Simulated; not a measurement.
## Rh(100) / 5.0 Å / 1 layer Ir(100) / 5.0 Å / Rh(100): current against voltage

Aim: the current through Rh(100) / 5.0 Å / 1 layer Ir(100) / 5.0 Å / Rh(100) against voltage, with the density solved under bias.

Main program and level: unnamed code; plane-wave DFT, PBE, PAW files; density and current solved under bias between two reservoirs (Landauer), atoms on ideal sites; PAW set soft_1.

**1. Starting point**

The cell holds 27 atoms: 26 Rh and 1 Ir. Its edges and angles: a = 2.689 Å, b = 2.689 Å, c = 69.637 Å, α = 90.0°, β = 90.0°, γ = 90.0°. It derives from Rh and Ir. Regions: left lead, 13 atoms (13 Rh); right lead, 13 atoms (13 Rh); film, 1 atom (1 Ir). Vacuum lies along c.

**2. With a voltage probe of 25 meV**

The density is solved on a 7×7 mesh with one point along the slab's normal, since vacuum closes the cell; the transmission takes a finer 14×14 mesh, because tunnelling weighs small parts of the zone. The current is taken at 300 K, and the energy step of 0.036 eV resolves that Fermi function; the density is filled with the wider smearing of 0.1 eV, which the coarser mesh needs. The outer part of each lead acts as a reservoir. The middle film gets a voltage probe: a level width of 0.025 eV and a Fermi level of its own, at which no net current enters it.

input.yaml

```yaml
crystal:
  lattice:
    - [2.6891977995, 0.0, 0.0]
    - [0.0, 2.6891977995, 0.0]
    - [0.0, 0.0, 69.6372]
  atoms:
    - { symbol: Rh, position: [0.0, 0.0, 0.1005209859] }
    - { symbol: Rh, position: [0.5, 0.5, 0.1278275117] }
    - { symbol: Rh, position: [0.0, 0.0, 0.1551340376] }
    - { symbol: Rh, position: [0.5, 0.5, 0.1824405634] }
    - { symbol: Rh, position: [0.0, 0.0, 0.2097470892] }
    - { symbol: Rh, position: [0.5, 0.5, 0.237053615] }
    - { symbol: Rh, position: [0.0, 0.0, 0.2643601408] }
    - { symbol: Rh, position: [0.5, 0.5, 0.2916666667] }
    - { symbol: Rh, position: [0.0, 0.0, 0.3189731925] }
    - { symbol: Rh, position: [0.5, 0.5, 0.3462797183] }
    - { symbol: Rh, position: [0.0, 0.0, 0.3735862441] }
    - { symbol: Rh, position: [0.5, 0.5, 0.40089277] }
    - { symbol: Rh, position: [0.0, 0.0, 0.4281992958] }
    - { symbol: Ir, position: [0.5, 0.5, 0.5] }
    - { symbol: Rh, position: [0.0, 0.0, 0.5718007042] }
    - { symbol: Rh, position: [0.5, 0.5, 0.59910723] }
    - { symbol: Rh, position: [0.0, 0.0, 0.6264137559] }
    - { symbol: Rh, position: [0.5, 0.5, 0.6537202817] }
    - { symbol: Rh, position: [0.0, 0.0, 0.6810268075] }
    - { symbol: Rh, position: [0.5, 0.5, 0.7083333333] }
    - { symbol: Rh, position: [0.0, 0.0, 0.7356398592] }
    - { symbol: Rh, position: [0.5, 0.5, 0.762946385] }
    - { symbol: Rh, position: [0.0, 0.0, 0.7902529108] }
    - { symbol: Rh, position: [0.5, 0.5, 0.8175594366] }
    - { symbol: Rh, position: [0.0, 0.0, 0.8448659624] }
    - { symbol: Rh, position: [0.5, 0.5, 0.8721724883] }
    - { symbol: Rh, position: [0.0, 0.0, 0.8994790141] }
kpoints:
  mp_grid: { grid: [7, 7, 1] }
hamiltonian:
  xc: pbe
  pseudopotentials: { kind: paw, paw: { folder: soft_1 } }
scf:
  occupations: { method: fermi_dirac, width: 0.1 }
  max_iter: 80
output:
  current_voltage:
    leads: [[5, 7], [19, 21]]
    bias: [0.5]
    kmesh: [14, 14]
    de: 0.036
    electrode_ends: [12, 14]
    voltage_probe: { sites: [13, 13], broadening: 0.025 }
  write_potential: true
  write_density: true
  volumetric_format: npy
```

Command:

```console
$ dft run input.yaml --threads 4 --pin off --max-ram 15360MiB --backend cpu --events-out ev --progress --plain --runs-dir out
```

Numbers of over 12 decimals in the logs are rounded to 6 here.

What it wrote:

```text
Engine: dft, x86_64-unknown-linux-gnu
Pseudopotentials: kind: paw
Pseudopotential: Rh, paw, valence charge 17, recommended cutoff 420 eV (normal), soft_1/Rh.paw
Pseudopotential: Ir, paw, valence charge 17, recommended cutoff 420 eV (normal), soft_1/Ir.paw
Functional definition: PBE
  parameter kappa = 0.804
  parameter beta = 0.066725
  exchange = pbe_x(kappa = kappa, mu = beta*pi^2/3)
  correlation = pbe_c(beta = beta)
Crystal: 27 atoms, lattice volume = 503.601 Å³
Basis set: ecut = 420 eV, 9981 PW (Γ)
Bands: 276, of which v1, the nominal top of the filled ones, is band 230 counted from 1 (229 counted from 0)
Symmetry: 16 space group operations
Space group: P4/mmm (ITA 123), of the structure as read, at distance tolerance 8.0e-5 Å
k-points: 10 of 49
Non-local potential: Rh, projectors of the file, l = 0: 3, l = 1: 2, l = 2: 2, l = 3: 1
Non-local potential: Ir, projectors of the file, l = 0: 3, l = 1: 2, l = 2: 2, l = 3: 1
PAW form: soft (Blöchl's): semilocal exchange-correlation on the pseudo side does not see the compensation charge
PAW one-centre angular grid: Rh, 590 points (default); XC on 64 Gauss nodes
PAW one-centre angular grid: Ir, 590 points (default); XC on 64 Gauss nodes
Initial wavefunctions: pseudopotential atomic-orbital guess
Functional: x = pbe(κ = 0.804, μ = 0.219515), c = pbe(β = 0.066725)
SCF iter   1: F=—  HF=-178420.257985 eV  |F-HF|=—  |Δ(HF+E_count)|=         —  Δρ=1.00e-1  dr2=2.43e2  ethr=3.10e-3  ⟨swp⟩=6.1  Hψ=9537  notcnv=0  defer=48
preconditioner: auto → LDOS  [metal: Δε(μ)=0.011 eV  Ē_g=5.990 eV  σ=0.100 eV  W_gap=0.03  n_scr=174 (ndim 8)  ℏωp=25.8 eV  f_vac=0.219  D(μ)=27.97/eV (n_scr^D=258)  β→1.0]
SCF iter   2: F=—  HF=-178432.131380 eV  |F-HF|=—  |Δ(HF+E_count)|=    1.19e1  Δρ=1.50e-1  dr2=1.02e3  ethr=3.10e-3  ⟨swp⟩=3.1  Hψ=7337  notcnv=0  defer=101  recentre
SCF iter   3: F=—  HF=-178407.734001 eV  |F-HF|=—  |Δ(HF+E_count)|=    2.44e1  Δρ=2.33e-2  dr2=8.40e1  ethr=3.10e-3  ⟨swp⟩=3.0  Hψ=6642  notcnv=0  defer=139
SCF iter   4: F=—  HF=-178407.356336 eV  |F-HF|=—  |Δ(HF+E_count)|=   3.78e-1  Δρ=1.13e-2  dr2=1.31e1  ethr=3.10e-3  ⟨swp⟩=1.9  Hψ=3149  notcnv=0  defer=114
SCF iter   5: F=—  HF=-178407.295385 eV  |F-HF|=—  |Δ(HF+E_count)|=   6.10e-2  Δρ=7.30e-3  dr2=9.87e0  ethr=2.85e-3  ⟨swp⟩=1.7  Hψ=2715  notcnv=0  defer=114
SCF iter   6: F=—  HF=-178407.263975 eV  |F-HF|=—  |Δ(HF+E_count)|=   3.14e-2  Δρ=1.31e-3  dr2=8.92e-2  ethr=2.15e-3  ⟨swp⟩=1.9  Hψ=3386  notcnv=0  defer=114
SCF iter   7: F=—  HF=-178407.241843 eV  |F-HF|=—  |Δ(HF+E_count)|=   2.21e-2  Δρ=1.85e-3  dr2=5.73e-1  ethr=1.94e-5  ⟨swp⟩=2.1  Hψ=4177  notcnv=0  defer=114
SCF iter   8: F=—  HF=-178407.240272 eV  |F-HF|=—  |Δ(HF+E_count)|=   1.57e-3  Δρ=5.14e-4  dr2=3.05e-2  ethr=1.94e-5  ⟨swp⟩=1.4  Hψ=2643  notcnv=0  defer=114
SCF iter   9: F=—  HF=-178407.240170 eV  |F-HF|=—  |Δ(HF+E_count)|=   1.01e-4  Δρ=1.80e-4  dr2=4.67e-3  ethr=6.65e-6  ⟨swp⟩=1.3  Hψ=2799  notcnv=0  defer=114
SCF iter  10: F=—  HF=-178407.240224 eV  |F-HF|=—  |Δ(HF+E_count)|=   5.32e-5  Δρ=5.39e-5  dr2=6.59e-5  ethr=1.02e-6  ⟨swp⟩=1.9  Hψ=3199  notcnv=0  defer=114
SCF iter  11: F=—  HF=-178407.240883 eV  |F-HF|=—  |Δ(HF+E_count)|=   6.59e-4  Δρ=4.71e-5  dr2=3.76e-4  ethr=1.44e-8  ⟨swp⟩=2.4  Hψ=5270  notcnv=0  defer=114
SCF iter  12: F=—  HF=-178407.240882 eV  |F-HF|=—  |Δ(HF+E_count)|=   7.31e-7  Δρ=2.28e-5  dr2=4.11e-6  ethr=1.44e-8  ⟨swp⟩=1.0  Hψ=2649  notcnv=0  defer=114
SCF iter  13: F=—  HF=-178407.240882 eV  |F-HF|=—  |Δ(HF+E_count)|=   3.45e-7  Δρ=5.29e-6  dr2=4.63e-7  ethr=8.96e-10  ⟨swp⟩=2.8  Hψ=5188  notcnv=0  defer=114
SCF iter  14: F=-178407.240882 eV  HF=-178407.240882 eV  |F-HF|=2.01e-8  |Δ(HF+E_count)|=   5.70e-9  Δρ=1.98e-6  dr2=2.90e-8  ethr=2.18e-11  ⟨swp⟩=11.8  Hψ=8597  notcnv=0
SCF 1 converged in 14 iterations: F = -178407.240882 eV  dr2 = 2.90e-8
  greatest PAW one-centre occupation: 1.000 electrons in one spin orbital (limit 2), on the Rh atom at site 24 (counted from 0), in its partial waves of l = 0
bias +0 V, iteration  1: dr2 5.22e-2 eV, mean Fermi level 15.2572 eV
bias +0 V, iteration  2: dr2 4.37e-3 eV, mean Fermi level 15.2589 eV
bias +0 V, iteration  3: dr2 4.66e-4 eV, mean Fermi level 15.2570 eV
bias +0 V, iteration  4: dr2 1.14e-5 eV, mean Fermi level 15.2586 eV
bias +0 V, iteration  5: dr2 2.02e-6 eV, mean Fermi level 15.2595 eV
bias +0 V, iteration  6: dr2 3.05e-7 eV, mean Fermi level 15.2596 eV
bias +0 V, iteration  7: dr2 3.20e-8 eV, mean Fermi level 15.2597 eV
transmission: 188 of 1872 steps passed
transmission: 378 of 1872 steps passed
[...]
transmission: 1872 of 1872 steps passed
bias +0.5 V, iteration  1: dr2 2.01e3 eV, mean Fermi level 15.2465 eV
bias +0.5 V, iteration  2: dr2 7.87e1 eV, mean Fermi level 15.2666 eV
bias +0.5 V, iteration  3: dr2 6.60e0 eV, mean Fermi level 15.2582 eV
bias +0.5 V, iteration  4: dr2 3.25e-1 eV, mean Fermi level 15.2595 eV
bias +0.5 V, iteration  5: dr2 7.13e-3 eV, mean Fermi level 15.2596 eV
bias +0.5 V, iteration  6: dr2 1.92e-4 eV, mean Fermi level 15.2596 eV
bias +0.5 V, iteration  7: dr2 1.47e-4 eV, mean Fermi level 15.2597 eV
bias +0.5 V, iteration  8: dr2 2.17e-5 eV, mean Fermi level 15.2597 eV
bias +0.5 V, iteration  9: dr2 1.20e-6 eV, mean Fermi level 15.2597 eV
bias +0.5 V, iteration 10: dr2 1.28e-7 eV, mean Fermi level 15.2597 eV
bias +0.5 V, iteration 11: dr2 4.68e-9 eV, mean Fermi level 15.2597 eV
transmission: 188 of 1872 steps passed
transmission: 378 of 1872 steps passed
[...]
transmission: 1872 of 1872 steps passed
bias +0.5 V, iteration  1: dr2 8.63e0 eV, mean Fermi level 15.2694 eV
bias +0.5 V, iteration  2: dr2 5.68e-1 eV, mean Fermi level 15.2677 eV
bias +0.5 V, iteration  3: dr2 1.87e-2 eV, mean Fermi level 15.2671 eV
bias +0.5 V, iteration  4: dr2 1.29e-3 eV, mean Fermi level 15.2668 eV
bias +0.5 V, iteration  5: dr2 6.21e-5 eV, mean Fermi level 15.2668 eV
bias +0.5 V, iteration  6: dr2 2.79e-6 eV, mean Fermi level 15.2668 eV
bias +0.5 V, iteration  7: dr2 1.40e-6 eV, mean Fermi level 15.2668 eV
bias +0.5 V, iteration  8: dr2 1.39e-7 eV, mean Fermi level 15.2668 eV
bias +0.5 V, iteration  9: dr2 4.79e-9 eV, mean Fermi level 15.2668 eV
transmission: 188 of 1872 steps passed
transmission: 378 of 1872 steps passed
[...]
transmission: 1872 of 1872 steps passed
bias +0.5 V, iteration  1: dr2 1.88e0 eV, mean Fermi level 15.2623 eV
bias +0.5 V, iteration  2: dr2 1.11e-1 eV, mean Fermi level 15.2632 eV
bias +0.5 V, iteration  3: dr2 1.26e-3 eV, mean Fermi level 15.2636 eV
bias +0.5 V, iteration  4: dr2 2.94e-5 eV, mean Fermi level 15.2636 eV
bias +0.5 V, iteration  5: dr2 6.06e-6 eV, mean Fermi level 15.2635 eV
bias +0.5 V, iteration  6: dr2 7.88e-7 eV, mean Fermi level 15.2635 eV
bias +0.5 V, iteration  7: dr2 8.95e-8 eV, mean Fermi level 15.2635 eV
transmission: 188 of 1872 steps passed
transmission: 378 of 1872 steps passed
[...]
transmission: 1872 of 1872 steps passed
bias +0.5 V, iteration  1: dr2 9.54e-3 eV, mean Fermi level 15.2638 eV
bias +0.5 V, iteration  2: dr2 2.80e-4 eV, mean Fermi level 15.2637 eV
bias +0.5 V, iteration  3: dr2 1.19e-5 eV, mean Fermi level 15.2637 eV
bias +0.5 V, iteration  4: dr2 3.51e-7 eV, mean Fermi level 15.2637 eV
bias +0.5 V, iteration  5: dr2 2.32e-8 eV, mean Fermi level 15.2637 eV
transmission: 188 of 1872 steps passed
transmission: 378 of 1872 steps passed
[...]
transmission: 1872 of 1872 steps passed
WARN: The output density's exchange-correlation potential varies sharply where the density is thin. Do not read a vacuum level from v_tot or v_xc, or from such a field of the output density. On a cell that repeats whose density bears no net charge and no dipole along the vacuum's axis use v_es (v_loc + v_h of the components); under efield.dipole_correction with no amplitude use v_es + v_field, which holds any externa [...]
SCF converged after 14 iterations
Free energy (F): -178407.240882 eV
Harris-Foulkes:  -178407.240882 eV  (|F-HF|=2.01e-8)
Internal energy: -178406.030902 eV  (E = F + TS)
E sigma→0 (E₀):  -178406.635892 eV
Entropy (-TS):   -1.209981 eV (-44.814 meV/atom)
Fermi energy:    15.256678 eV
--- Per-component energies (eV) ---
  E_band       = -5547.643064
  E_kinetic    = 14498.975362
  E_local      = -713241.092088  (includes V_loc(G=0)·N_el)
  E_nonlocal   = 7951.009077
  E_hartree    = 349934.144821
  E_xc         = -5467.526819
  E_vxc        = -6827.599020  (∫ρ·V_xc dr)
  E_paw        = -102954.015103  (= ΣΔE_a)
  E_vpaw       = -7797.157925  (= ΣTr[D̂ρ^β])
  E_aug_tail   = 0.002488  (compensation charges beyond the density's cutoff)
  E_ewald      = 270872.471361
  E_smearing   = -1.209981  (= −TS)
  E_closure    = -0.000000  (closes the sum)
  Σ components = -178407.240882   (vs F -178407.240882, Δ=0.00e0)
--- Band table (eV; the first three rows and the last of 10) ---
  k-point 0: bands = [... 226 lower, 14.9504, 14.9504, 14.9504, 15.1115, 15.1115, 15.2960, 15.2960, 15.3736, ... 42 higher]
  k-point 1: bands = [... 226 lower, 14.6028, 14.6028, 14.6704, 14.6869, 14.8714, 14.8714, 14.8778, 14.8783, ... 42 higher]
  k-point 2: bands = [... 226 lower, 14.7881, 14.7902, 14.8106, 14.8106, 14.8973, 14.8994, 14.9719, 14.9722, ... 42 higher]
  k-point 9: bands = [... 226 lower, 15.9218, 15.9218, 15.9265, 15.9265, 15.9310, 15.9310, 15.9511, 15.9511, ... 42 higher]
--- Current–voltage curve ---
  leads      : [5, 7] from 7.00 to 29.82 and [19, 21] from 39.82 to 62.64 Å, reservoirs outside 21.52 and 48.12
  electrodes : end at 29.82 and 39.82 Å
  density    : 288 bands, filled at a thermal energy of 1.000e-1 eV; current at 300 K
  bias (V)   current (A)   every other point   every other energy   edges, levels   drop (V)   electrons moved   misfit (meV)   iterations
        +0      0.0000e0            0.0000e0             0.0000e0        0.0000e0     +0.000            0.00e0           17.8   7
      +0.5     7.4747e-7           4.5271e-7            7.4468e-7       6.7866e-8     +0.497           4.54e-3           17.6   32
  At 0 V the conductance is 1.9892e-6 S, 2.7506e13 S/m².
```

The job ended after 13 min (4 threads of AMD EPYC 9R14 (Zen 4), shared host; peak memory 4.3 GiB; 41 min of CPU time).

This step gave:

* free energy: -178407.2409 eV
* energy at zero smearing: -178406.6359 eV
* Fermi energy: 15.26 eV
* conductance at 0 V: 2.75e13 S/m²
* conductance at 0 V per cell: 0.02567 G₀
* current at 0.5 V: 7.47e-7 A
* voltage drop at 0.5 V: 0.4966 V
* cell area: 7.232 Å²
* I/V at the lowest positive bias, per cell: 0.01929 G₀

Cell area 7.232 Å². Current through one cell, I against bias:

| bias (V) | current through one cell, I (μA) |
| --- | --- |
| 0.000 | 0 |
| 0.500 | 0.747 |

Curves for up to five of the biases; the window between the two Fermi levels is ±V/2. Transmission per spin, zone mean against energy, zero at the mean Fermi level; read off at these points:

| energy (eV) | 0 V | 0.5 V |
| --- | --- | --- |
| -0.540 | - | 0.00619 |
| -0.504 | - | 0.00723 |
| -0.468 | - | 0.00622 |
| -0.432 | - | 0.00496 |
| -0.396 | - | 0.00533 |
| -0.360 | - | 0.00756 |
| -0.324 | - | 0.00831 |
| -0.288 | 0.0199 | 0.00824 |
| -0.252 | 0.00993 | 0.00892 |
| -0.216 | 0.0108 | 0.00993 |
| -0.180 | 0.0238 | 0.0126 |
| -0.144 | 0.0203 | 0.0140 |
| -0.108 | 0.0206 | 0.0127 |
| -0.072 | 0.0183 | 0.0102 |
| -0.036 | 0.0157 | 0.0137 |
| 0.000 | 0.0129 | 0.0123 |
| 0.036 | 0.0120 | 0.00936 |
| 0.072 | 0.0113 | 0.00606 |
| 0.108 | 0.00787 | 0.00313 |
| 0.144 | 0.00624 | 0.00233 |
| 0.180 | 0.00567 | 0.00343 |
| 0.216 | 0.00329 | 0.00306 |
| 0.252 | 0.00245 | 0.00222 |
| 0.288 | 0.00248 | 0.00198 |
| 0.324 | - | 0.00171 |
| 0.360 | - | 0.00199 |
| 0.396 | - | 0.00204 |
| 0.432 | - | 0.00216 |
| 0.468 | - | 0.00244 |
| 0.504 | - | 0.00376 |
| 0.540 | - | 0.00334 |

The open channels of the leads at 0 V, zone mean by energy, zero at the Fermi level:

```csv
energy (eV),channels left,channels right
-0.288,2.16,2.16
-0.252,2.12,2.12
-0.216,2.10,2.10
-0.180,2.29,2.29
-0.144,2.29,2.29
-0.108,2.37,2.37
-0.072,2.27,2.27
-0.036,2.31,2.31
0.000,2.18,2.18
0.036,2.18,2.18
0.072,2.24,2.24
0.108,2.24,2.24
0.144,2.24,2.24
0.180,2.24,2.24
0.216,2.35,2.35
0.252,2.27,2.27
0.288,2.43,2.43
```

The Hartree potential energy less that at 0 V, planar mean, 0.5 V by z:

z (Å), Hartree potential energy less that at 0 V, planar mean, 0.5 V (eV) and a bar from the least value:
```
      0.0      0.005 ###############
      2.5      0.121 ######################
      5.0      0.232 #############################
      7.5      0.254 ##############################
     10.0      0.254 ##############################
     12.5      0.254 ##############################
     15.0      0.254 ##############################
     17.5      0.253 ##############################
     20.0      0.253 ##############################
     22.5      0.253 ##############################
     25.0      0.252 ##############################
     27.5      0.253 ##############################
     30.0      0.254 ##############################
     32.5      0.066 ###################
     35.0     -0.059 ###########
     37.5     -0.157 #####
     40.0     -0.245 
     42.5     -0.245 
     45.0     -0.245 
     47.5     -0.244 
     50.0     -0.244 
     52.5     -0.244 
     55.0     -0.245 
     57.5     -0.246 
     60.0     -0.247 
     62.5     -0.246 
     65.0     -0.208 ##
     67.5     -0.094 #########
```

The biased cycles converged, and the potential of a lead differs from one period to the next by at most 18 meV, within some hundredths of an eV as wanted.

By hand: at 0.5 V the transmission averages 0.00867 per spin between −V/2 and V/2, so I ≈ G0 T V = 7.748×10⁻⁵ S × 0.00867 × 0.5 V = 3.4e-7 A, against 7.5e-7 A from the program's sum. The listed transmission is the coherent part alone; the rest of the current passes by way of the voltage probe.

(Part 1 of 2 ends here.)

[Logs are printed without paths, hosts, clocks, repeated set-up lines and the standing remarks that a program may print on its own settings, such as how far it seeks lower states.]

[Hosts, paths, dates, database ids (printed as entryN), source tags and the programs' standing remarks are cut or masked in the printed files.]
